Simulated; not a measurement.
**Simulated STM of Cu(110)-(1x2)-H, longbridge site**

Wanted: filled- and empty-state images of Cu(110)-(1x2)-H, longbridge site.

Calculated with an electronic-structure code; plane-wave DFT, PBE, built-in PAW, in the first sound run; inputs show where later runs differ.

## 1. The starting structure

The cell holds 11 atoms: 10 Cu and 1 H. Its edges and angles: a = 7.220 Å, b = 2.553 Å, c = 22.605 Å, α = 90.0°, β = 90.0°, γ = 90.0°. Vacuum lies along c.

## 2. Relaxing the slab

The structure is relaxed first, because levels and dipoles at a surface follow the positions of the outer atoms.

input.yaml reads:

```yaml
crystal:
  lattice:
    - [7.22, 0.0, 0.0]
    - [0.0, 2.5526554801, 0.0]
    - [0.0, 0.0, 22.6053109602]
  atoms:
    - { symbol: Cu, position: [0.0, 0.0, 0.3760178312] }
    - { symbol: Cu, position: [0.5, 0.0, 0.3760178312] }
    - { symbol: Cu, position: [0.25, 0.5, 0.4324792416] }
    - { symbol: Cu, position: [0.75, 0.5, 0.4324792416] }
    - { symbol: Cu, position: [0.0, 0.0, 0.488940652] }
    - { symbol: Cu, position: [0.5, 0.0, 0.488940652] }
    - { symbol: Cu, position: [0.25, 0.5, 0.5454020625] }
    - { symbol: Cu, position: [0.75, 0.5, 0.5454020625] }
    - { symbol: Cu, position: [0.0, 0.0, 0.6018634729] }
    - { symbol: Cu, position: [0.5, 0.0, 0.6018634729] }
    - { symbol: H, position: [0.25, 0.0, 0.6239821688] }
kpoints:
  mp_grid: { grid: [4, 11, 1] }
hamiltonian:
  xc: pbe
scf:
  occupations: { method: fermi_dirac, width: 0.1 }
  convergence: { dr2_threshold: 1.0e-08 }
efield:
  axis: 3
  dipole_correction: true
  ramp_position: 0.97
  ramp_width: 0.06
relax:
  f_tol: 0.015
  max_steps: 90
  constraints: [{ sites: [0, 1, 2, 3] }]
output:
  write_potential: true
  write_density: true
  volumetric_format: npy
```

Command:

```bash
$ dft run input.yaml --threads 4 --pin off --max-ram 6144MiB --backend cpu --events-out ev --progress --plain --runs-dir out
```

Numbers of over 12 decimals in the logs are rounded to 6 here.

Output:

```text
Engine: dft, x86_64-unknown-linux-gnu
Pseudopotentials: kind: paw
Pseudopotential: Cu, paw, valence charge 19, recommended cutoff 420 eV (normal), Cu.paw
Pseudopotential: H, paw, valence charge 1, recommended cutoff 420 eV (normal), H.paw
Functional definition: PBE
  parameter kappa = 0.804
  parameter beta = 0.066725
  exchange = pbe_x(kappa = kappa, mu = beta*pi^2/3)
  correlation = pbe_c(beta = beta)
Crystal: 11 atoms, lattice volume = 416.620 Å³
Basis set: ecut = 420 eV, 8171 PW (Γ), exchange–correlation on 100×36×320 points (8 copies of the dense FFT grid, shifted against one another)
Bands: 115, of which v1, the nominal top of the filled ones, is band 96 counted from 1 (95 counted from 0)
Symmetry: 4 space group operations
Space group: Pmm2 (ITA 25), of the structure as read, at distance tolerance 7.5e-5 Å
k-points: 18 of 44
Non-local potential: Cu, projectors of the file, l = 0: 3, l = 1: 2, l = 2: 3, l = 3: 1
Non-local potential: H, projectors of the file, l = 0: 2, l = 1: 1
PAW form: soft (Blöchl's): semilocal exchange-correlation on the pseudo side does not see the compensation charge
PAW one-centre angular grid: Cu, 590 points (default); XC on 64 Gauss nodes
PAW one-centre angular grid: H, 110 points (default); XC on 64 Gauss nodes
Initial density: superposition of atomic densities (neutral atoms: chi_scale 0, normalization atom), corrected by the library's trained network
Initial wavefunctions: pseudopotential atomic-orbital guess
Functional: x = pbe(κ = 0.804, μ = 0.219515), c = pbe(β = 0.066725)
SCF iter   1: F=—  HF=-66263.802782 eV  |F-HF|=—  |Δ(HF+E_count)|=         —  Δρ=2.61e-3  dr2=7.62e-2  ethr=1.77e-3  p=-0.004 e·Å  D=-1.66e-3 V/Å  ΔV_dip=0.04 eV  dr2_dipole=6.99e-3  V_vac-E_F(+/−)=4.35/4.31 eV  ⟨swp⟩=7.5  Hψ=8680  notcnv=0  defer=92
efield: sawtooth ramp at fractional position 0.9700 (set: `efield.ramp_position`, or a place that a band, a saddle search or an elastic batch's reference lends), width 0.0600; the density the first Hamiltonian is built on has a dipole p = -0.004 e·Å; the dipole correction subtracts the counter field D = -1.66e-3 V/Å, which shifts the + side's vacuum level by +0.04 eV against the − side's; the planar-averaged density in the ramp window peaks in size at 1.2e-5 e/Å³
preconditioner: auto → LDOS  [metal: Δε(μ)=0.054 eV  Ē_g=7.696 eV  σ=0.100 eV  W_gap=0.13  n_scr=72 (ndim 8)  ℏωp=19.2 eV  f_vac=0.650  D(μ)=3.71/eV (n_scr^D=22)  β→1.0]
SCF iter   2: F=—  HF=-66263.825311 eV  |F-HF|=—  |Δ(HF+E_count)|=   2.25e-2  Δρ=4.48e-3  dr2=5.91e-2  ethr=3.99e-5  p=-0.015 e·Å  D=-6.43e-3 V/Å  ΔV_dip=0.15 eV  dr2_dipole=2.64e-4  V_vac-E_F(+/−)=4.43/4.29 eV  ⟨swp⟩=2.8  Hψ=4289  notcnv=0  defer=148
SCF iter   3: F=—  HF=-66263.814256 eV  |F-HF|=—  |Δ(HF+E_count)|=   1.11e-2  Δρ=8.32e-4  dr2=4.11e-3  ethr=3.09e-5  p=-0.013 e·Å  D=-5.65e-3 V/Å  ΔV_dip=0.13 eV  dr2_dipole=4.01e-6  V_vac-E_F(+/−)=4.42/4.29 eV  ⟨swp⟩=2.0  Hψ=2759  notcnv=0  defer=148
SCF iter   4: F=—  HF=-66263.814330 eV  |F-HF|=—  |Δ(HF+E_count)|=   7.42e-5  Δρ=5.80e-4  dr2=1.21e-3  ethr=2.15e-6  p=-0.010 e·Å  D=-4.51e-3 V/Å  ΔV_dip=0.10 eV  dr2_dipole=3.81e-5  V_vac-E_F(+/−)=4.38/4.28 eV  ⟨swp⟩=2.0  Hψ=2990  notcnv=0  defer=148
SCF iter   5: F=—  HF=-66263.814387 eV  |F-HF|=—  |Δ(HF+E_count)|=   5.71e-5  Δρ=4.23e-4  dr2=4.54e-4  ethr=6.31e-7  p=-0.011 e·Å  D=-4.75e-3 V/Å  ΔV_dip=0.11 eV  dr2_dipole=2.50e-7  V_vac-E_F(+/−)=4.39/4.28 eV  ⟨swp⟩=2.0  Hψ=2889  notcnv=0  defer=148
SCF iter   6: F=—  HF=-66263.814342 eV  |F-HF|=—  |Δ(HF+E_count)|=   4.48e-5  Δρ=4.01e-5  dr2=9.35e-6  ethr=2.38e-7  p=-0.011 e·Å  D=-4.73e-3 V/Å  ΔV_dip=0.11 eV  dr2_dipole=9.25e-7  V_vac-E_F(+/−)=4.38/4.28 eV  ⟨swp⟩=2.0  Hψ=2838  notcnv=0  defer=148
SCF iter   7: F=—  HF=-66263.814210 eV  |F-HF|=—  |Δ(HF+E_count)|=   1.32e-4  Δρ=4.89e-5  dr2=7.55e-6  ethr=4.89e-9  p=-0.011 e·Å  D=-4.70e-3 V/Å  ΔV_dip=0.11 eV  dr2_dipole=1.81e-7  V_vac-E_F(+/−)=4.39/4.28 eV  ⟨swp⟩=3.0  Hψ=4081  notcnv=0  defer=148
SCF iter   8: F=—  HF=-66263.814216 eV  |F-HF|=—  |Δ(HF+E_count)|=   5.27e-6  Δρ=1.60e-5  dr2=8.48e-7  ethr=3.95e-9  p=-0.011 e·Å  D=-4.69e-3 V/Å  ΔV_dip=0.11 eV  dr2_dipole=2.75e-8  V_vac-E_F(+/−)=4.39/4.28 eV  ⟨swp⟩=2.0  Hψ=2827  notcnv=0  defer=148
SCF iter   9: F=—  HF=-66263.814219 eV  |F-HF|=—  |Δ(HF+E_count)|=   3.17e-6  Δρ=4.97e-6  dr2=1.01e-7  ethr=4.44e-10  p=-0.011 e·Å  D=-4.68e-3 V/Å  ΔV_dip=0.11 eV  dr2_dipole=8.97e-9  V_vac-E_F(+/−)=4.39/4.28 eV  ⟨swp⟩=2.0  Hψ=2954  notcnv=0  defer=148
SCF iter  10: F=—  HF=-66263.814219 eV  |F-HF|=—  |Δ(HF+E_count)|=   2.94e-7  Δρ=4.17e-6  dr2=5.21e-8  ethr=5.27e-11  p=-0.011 e·Å  D=-4.68e-3 V/Å  ΔV_dip=0.11 eV  dr2_dipole=2.93e-10  V_vac-E_F(+/−)=4.39/4.28 eV  ⟨swp⟩=2.1  Hψ=2980  notcnv=0  defer=148
SCF iter  11: F=—  HF=-66263.814219 eV  |F-HF|=—  |Δ(HF+E_count)|=   6.86e-8  Δρ=1.89e-6  dr2=1.23e-8  ethr=2.73e-11  p=-0.011 e·Å  D=-4.68e-3 V/Å  ΔV_dip=0.11 eV  dr2_dipole=3.94e-11  V_vac-E_F(+/−)=4.39/4.28 eV  ⟨swp⟩=2.0  Hψ=2868  notcnv=0  defer=148
SCF iter  12: F=-66263.814219 eV  HF=-66263.814219 eV  |F-HF|=3.20e-8  |Δ(HF+E_count)|=   1.57e-8  Δρ=7.36e-7  dr2=1.76e-9  ethr=5.24e-12  p=-0.011 e·Å  D=-4.68e-3 V/Å  ΔV_dip=0.11 eV  dr2_dipole=7.80e-13  V_vac-E_F(+/−)=4.39/4.28 eV  ⟨swp⟩=9.1  Hψ=12906  notcnv=0
SCF 1 converged in 12 iterations: F = -66263.814219 eV  dr2 = 1.76e-9
  greatest PAW one-centre occupation: 1.000 electrons in one spin orbital (limit 2), on the Cu atom at site 0 (counted from 0), in its partial waves of l = 0
relax step   1: F+E_penalty+E_count = -66263.81421928 eV  Δ(F+E_penalty+E_count) = +0.000e0 eV  max|allowed force component| = 6.589e-1 eV/Å  Δτ_max = 0.0000 Å  (12 SCF iters, accepted)
Initial density: handed on by an earlier stage of this run
Initial wavefunctions: those handed on with the density
iter 1 solved again at ethr=3.45e-5 eV; its pass at ethr=3.10e-3 eV (dr2=6.59e-2 eV) is discarded
SCF iter   1: F=—  HF=-66263.950911 eV  |F-HF|=—  |Δ(HF+E_count)|=         —  Δρ=3.10e-3  dr2=4.64e-2  ethr=3.45e-5  p=-0.011 e·Å  D=-4.68e-3 V/Å  ΔV_dip=0.11 eV  dr2_dipole=6.67e-3  V_vac-E_F(+/−)=4.38/4.27 eV  ⟨swp⟩=2.1  Hψ=7494  notcnv=0  defer=143
[...]
SCF iter  12: F=-66264.020488 eV  HF=-66264.020488 eV  |F-HF|=3.03e-8  |Δ(HF+E_count)|=   1.90e-7  Δρ=6.56e-7  dr2=1.41e-9  ethr=5.24e-12  p=0.007 e·Å  D=3.13e-3 V/Å  ΔV_dip=-0.07 eV  dr2_dipole=4.94e-11  V_vac-E_F(+/−)=4.20/4.27 eV  ⟨swp⟩=8.9  Hψ=13579  notcnv=0
SCF 3 converged in 12 iterations: F = -66264.020488 eV  dr2 = 1.41e-9
  greatest PAW one-centre occupation: 1.000 electrons in one spin orbital (limit 2), on the Cu atom at site 1 (counted from 0), in its partial waves of l = 0
relax step   3: F+E_penalty+E_count = -66264.02048793 eV  Δ(F+E_penalty+E_count) = -7.908e-2 eV  max|allowed force component| = 1.372e-1 eV/Å  Δτ_max = 0.1946 Å  (12 SCF iters, accepted)
[...]
relax step   4: F+E_penalty+E_count = -66264.02774621 eV  Δ(F+E_penalty+E_count) = -7.258e-3 eV  max|allowed force component| = 6.418e-2 eV/Å  Δτ_max = 0.0409 Å  (10 SCF iters, accepted)
[...]
relax step   5: F+E_penalty+E_count = -66264.03124354 eV  Δ(F+E_penalty+E_count) = -3.497e-3 eV  max|allowed force component| = 2.710e-2 eV/Å  Δτ_max = 0.0493 Å  (10 SCF iters, accepted)
SCF iter   1: F=—  HF=-66264.031909 eV  |F-HF|=—  |Δ(HF+E_count)|=         —  Δρ=4.52e-4  dr2=5.18e-4  ethr=4.80e-6  p=0.007 e·Å  D=3.07e-3 V/Å  ΔV_dip=-0.07 eV  dr2_dipole=8.14e-6  V_vac-E_F(+/−)=4.20/4.26 eV  ⟨swp⟩=3.0  Hψ=4015  notcnv=0  defer=150
efield: sawtooth ramp at fractional position 0.9700 (set: `efield.ramp_position`, or a place that a band, a saddle search or an elastic batch's reference lends), width 0.0600; the density the first Hamiltonian is built on has a dipole p = 0.007 e·Å; the dipole correction subtracts the counter field D = 3.07e-3 V/Å, which shifts the + side's vacuum level by -0.07 eV against the − side's; the planar-averaged density in the ramp window peaks in size at 6.6e-6 e/Å³
preconditioner: auto → LDOS  [metal: Δε(μ)=0.014 eV  Ē_g=7.811 eV  σ=0.100 eV  W_gap=0.03  n_scr=72 (ndim 8)  ℏωp=19.2 eV  f_vac=0.654  D(μ)=3.90/eV (n_scr^D=22)  β→1.0]
SCF iter   2: F=—  HF=-66264.031776 eV  |F-HF|=—  |Δ(HF+E_count)|=   1.33e-4  Δρ=2.45e-4  dr2=2.13e-4  ethr=2.71e-7  p=0.007 e·Å  D=3.09e-3 V/Å  ΔV_dip=-0.07 eV  dr2_dipole=8.41e-6  V_vac-E_F(+/−)=4.19/4.26 eV  ⟨swp⟩=2.9  Hψ=4020  notcnv=0  defer=150
SCF iter   3: F=—  HF=-66264.031804 eV  |F-HF|=—  |Δ(HF+E_count)|=   2.78e-5  Δρ=3.43e-4  dr2=2.87e-4  ethr=1.12e-7  p=0.007 e·Å  D=3.23e-3 V/Å  ΔV_dip=-0.07 eV  dr2_dipole=1.68e-6  V_vac-E_F(+/−)=4.19/4.26 eV  ⟨swp⟩=2.3  Hψ=3662  notcnv=0  defer=150
SCF iter   4: F=—  HF=-66264.031748 eV  |F-HF|=—  |Δ(HF+E_count)|=   5.59e-5  Δρ=1.15e-4  dr2=3.40e-5  ethr=1.12e-7  p=0.007 e·Å  D=3.16e-3 V/Å  ΔV_dip=-0.07 eV  dr2_dipole=6.35e-8  V_vac-E_F(+/−)=4.19/4.26 eV  ⟨swp⟩=2.0  Hψ=2795  notcnv=0  defer=150
SCF iter   5: F=—  HF=-66264.031745 eV  |F-HF|=—  |Δ(HF+E_count)|=   2.38e-6  Δρ=6.07e-5  dr2=8.72e-6  ethr=1.78e-8  p=0.007 e·Å  D=3.14e-3 V/Å  ΔV_dip=-0.07 eV  dr2_dipole=1.01e-9  V_vac-E_F(+/−)=4.19/4.26 eV  ⟨swp⟩=2.0  Hψ=3651  notcnv=0  defer=150
SCF iter   6: F=—  HF=-66264.031597 eV  |F-HF|=—  |Δ(HF+E_count)|=   1.48e-4  Δρ=1.22e-5  dr2=4.32e-7  ethr=4.56e-9  p=0.007 e·Å  D=3.13e-3 V/Å  ΔV_dip=-0.07 eV  dr2_dipole=6.15e-9  V_vac-E_F(+/−)=4.19/4.26 eV  ⟨swp⟩=2.0  Hψ=2859  notcnv=0  defer=150
SCF iter   7: F=—  HF=-66264.031597 eV  |F-HF|=—  |Δ(HF+E_count)|=   6.28e-7  Δρ=4.64e-6  dr2=4.99e-8  ethr=2.26e-10  p=0.007 e·Å  D=3.11e-3 V/Å  ΔV_dip=-0.07 eV  dr2_dipole=2.61e-12  V_vac-E_F(+/−)=4.19/4.26 eV  ⟨swp⟩=2.6  Hψ=3547  notcnv=0  defer=150
SCF iter   8: F=—  HF=-66264.031598 eV  |F-HF|=—  |Δ(HF+E_count)|=   2.20e-7  Δρ=2.84e-6  dr2=2.15e-8  ethr=2.61e-11  p=0.007 e·Å  D=3.11e-3 V/Å  ΔV_dip=-0.07 eV  dr2_dipole=1.43e-10  V_vac-E_F(+/−)=4.19/4.26 eV  ⟨swp⟩=2.0  Hψ=3271  notcnv=0  defer=150
SCF iter   9: F=-66264.031598 eV  HF=-66264.031598 eV  |F-HF|=1.06e-8  |Δ(HF+E_count)|=   7.20e-8  Δρ=6.13e-7  dr2=1.54e-9  ethr=5.24e-12  p=0.007 e·Å  D=3.11e-3 V/Å  ΔV_dip=-0.07 eV  dr2_dipole=6.50e-11  V_vac-E_F(+/−)=4.19/4.26 eV  ⟨swp⟩=9.1  Hψ=13583  notcnv=0
SCF 6 converged in 9 iterations: F = -66264.031598 eV  dr2 = 1.54e-9
relax step   6: F+E_penalty+E_count = -66264.03159763 eV  Δ(F+E_penalty+E_count) = -3.541e-4 eV  max|allowed force component| = 4.158e-3 eV/Å  Δτ_max = 0.0141 Å  (9 SCF iters, accepted)
NSCF: frozen V_eff on 18 k-points
the band table was solved once a step of the walk had ended and its energy, with any forces and stress, was formed, with the checks that follow a solve (11113 applications of the Hamiltonian). They found nothing against the state; the energy, forces and stress were not computed again (output.eigenvalues in the input reference)
SCF converged after 9 iterations
Free energy (F): -66264.031598 eV
Harris-Foulkes:  -66264.031598 eV  (|F-HF|=1.06e-8)
Internal energy: -66263.911207 eV  (E = F + TS)
E sigma→0 (E₀):  -66263.971402 eV
Entropy (-TS):   -0.120391 eV (-10.945 meV/atom)
Fermi energy:    1.813888 eV
Dipole field:    D = 0.003102 V/Å  (p = 0.007142 e·Å, saw-weighted, corrected)
Work function:   Φ+ = 4.1944 eV   Φ− = 4.2646 eV
Levels:          The Fermi level and band energies are counted from a zero that moves with the ramp; work functions are not
--- Per-component energies (eV) ---
  E_band       = -6406.572632
  E_kinetic    = 3009.146455
  E_local      = -391567.002960  (includes V_loc(G=0)·N_el)
  E_nonlocal   = 3920.655711
  E_hartree    = 191970.863038
  E_xc         = -896.570305
  E_vxc        = -1156.309535  (∫ρ·V_xc dr)
  E_paw        = -16648.602234  (= ΣΔE_a)
  E_vpaw       = -4554.922738  (= ΣTr[D̂ρ^β])
  E_aug_tail   = 0.001707  (compensation charges beyond the density's cutoff)
  E_efield     = 0.000011  (sawtooth field / dipole correction)
  E_vefield    = 0.140090  (∫n·V_field dr)
  E_ewald      = 143947.597370
  E_smearing   = -0.120391  (= −TS)
  E_closure    = -0.000000  (closes the sum)
  Σ components = -66264.031598   (vs F -66264.031598, Δ=0.00e0)
--- Forces (eV/Å), atoms counted from 1 ---
  atom   1  Cu    -0.01325669     0.00000000     0.33357230
  atom   2  Cu     0.01325669     0.00000000     0.33357230
  atom   3  Cu    -0.00000000     0.00000000    -0.25734388
  atom   4  Cu    -0.00000000     0.00000000    -0.41022565
  atom   5  Cu     0.00356313     0.00000000    -0.00221752
  atom   6  Cu    -0.00356313     0.00000000    -0.00221752
  atom   7  Cu     0.00000000     0.00000000     0.00240436
  atom   8  Cu     0.00000000     0.00000000     0.00415837
  atom   9  Cu     0.00082785     0.00000000    -0.00106463
  atom  10  Cu    -0.00082785     0.00000000    -0.00106463
  atom  11  H      0.00000000     0.00000000     0.00042012
  max |Σ_I F_I| component: 6.38e-6 eV/Å
--- Band table (eV; the first three rows and the last of 18) ---
  k-point 0: bands = [... 92 lower, 0.3268, 0.3495, 0.3918, 0.4474, 0.5654, 1.1950, 2.1855, 2.6618, ... 15 higher]
  k-point 1: bands = [... 92 lower, 0.3038, 0.3826, 0.5054, 0.6329, 0.7639, 1.7389, 2.3867, 2.8277, ... 15 higher]
  k-point 2: bands = [... 92 lower, 0.4057, 0.4193, 0.7678, 1.0910, 1.2685, 2.6828, 2.9840, 3.2801, ... 15 higher]
  k-point 17: bands = [... 92 lower, 1.7111, 2.4443, 2.5488, 2.7720, 3.7757, 4.2841, 4.3459, 4.5203, ... 15 higher]
--- Relaxed structure (6 steps of the walk, 6 accepted, 0 SCFs on fresh bases) ---
  F+E_penalty+E_count = -66264.03159763 eV   max|allowed force component| = 4.158e-3 eV/Å
  atoms:
    - { symbol: Cu, position: [0.0, 0.0, 0.3760178312] }
    - { symbol: Cu, position: [0.5, 0.0, 0.3760178312] }
    - { symbol: Cu, position: [0.25, 0.5, 0.432479] }
    - { symbol: Cu, position: [0.750000, 0.5, 0.432479] }
    - { symbol: Cu, position: [0.0021968, 0.0, 0.488119] }
    - { symbol: Cu, position: [0.497803, 0.0, 0.488119] }
    - { symbol: Cu, position: [0.25, 0.5, 0.551217] }
    - { symbol: Cu, position: [0.750000, 0.5, 0.545445] }
    - { symbol: Cu, position: [-0.011650, 0.0, 0.599687] }
    - { symbol: Cu, position: [0.511650, 0.0, 0.599687] }
    - { symbol: H, position: [0.25, 0.0, 0.606394] }
```

The job ended after 44 s (4 threads of AMD EPYC 9B45 (Zen 5), shared host; peak memory 1.5 GiB).

Relaxation path:

```tsv
step	energy less that of the first step (eV)	largest force component (eV/Å)
1	0.0000	0.6589
2	-0.1272	0.5134
3	-0.2063	0.1372
4	-0.2135	0.0642
5	-0.2170	0.0271
6	-0.2174	0.0042
```

The run keeps the 4 symmetry operations that it works with, so distortions that break them were not tested.

The atoms that moved most (Å):

```tsv
atom	dx	dy	dz	length
H11	0.000	0.000	-0.398	0.398
Cu7	0.000	0.000	0.131	0.131
Cu10	0.084	0.000	-0.049	0.097
Cu9	-0.084	0.000	-0.049	0.097
Cu5	0.016	0.000	-0.019	0.024
Cu6	-0.016	0.000	-0.019	0.024
```

Numbers from this step:

| Item | Value |
| --- | --- |
| energy at zero smearing | -66263.9714 eV |
| work function, upper face | 4.194 eV |
| work function, lower face | 4.265 eV |
| dipole along the normal | 0.007142 e·Å |
| step between the vacuum levels | -0.07011 eV |

The relaxation took 6 steps and lowered the energy by 0.22 eV; the largest force on the free atoms ends at 0.0042 eV/Å.

The work function of the upper face is 4.19 eV.

[end of part 1 of 3]

[Logs are printed without paths, hosts, clocks, repeated set-up lines and the standing remarks that a program may print on its own settings, such as how far it seeks lower states.]

[Hosts, paths, dates, database ids (printed as entryN), source tags and the programs' standing remarks are cut or masked in the printed files.]
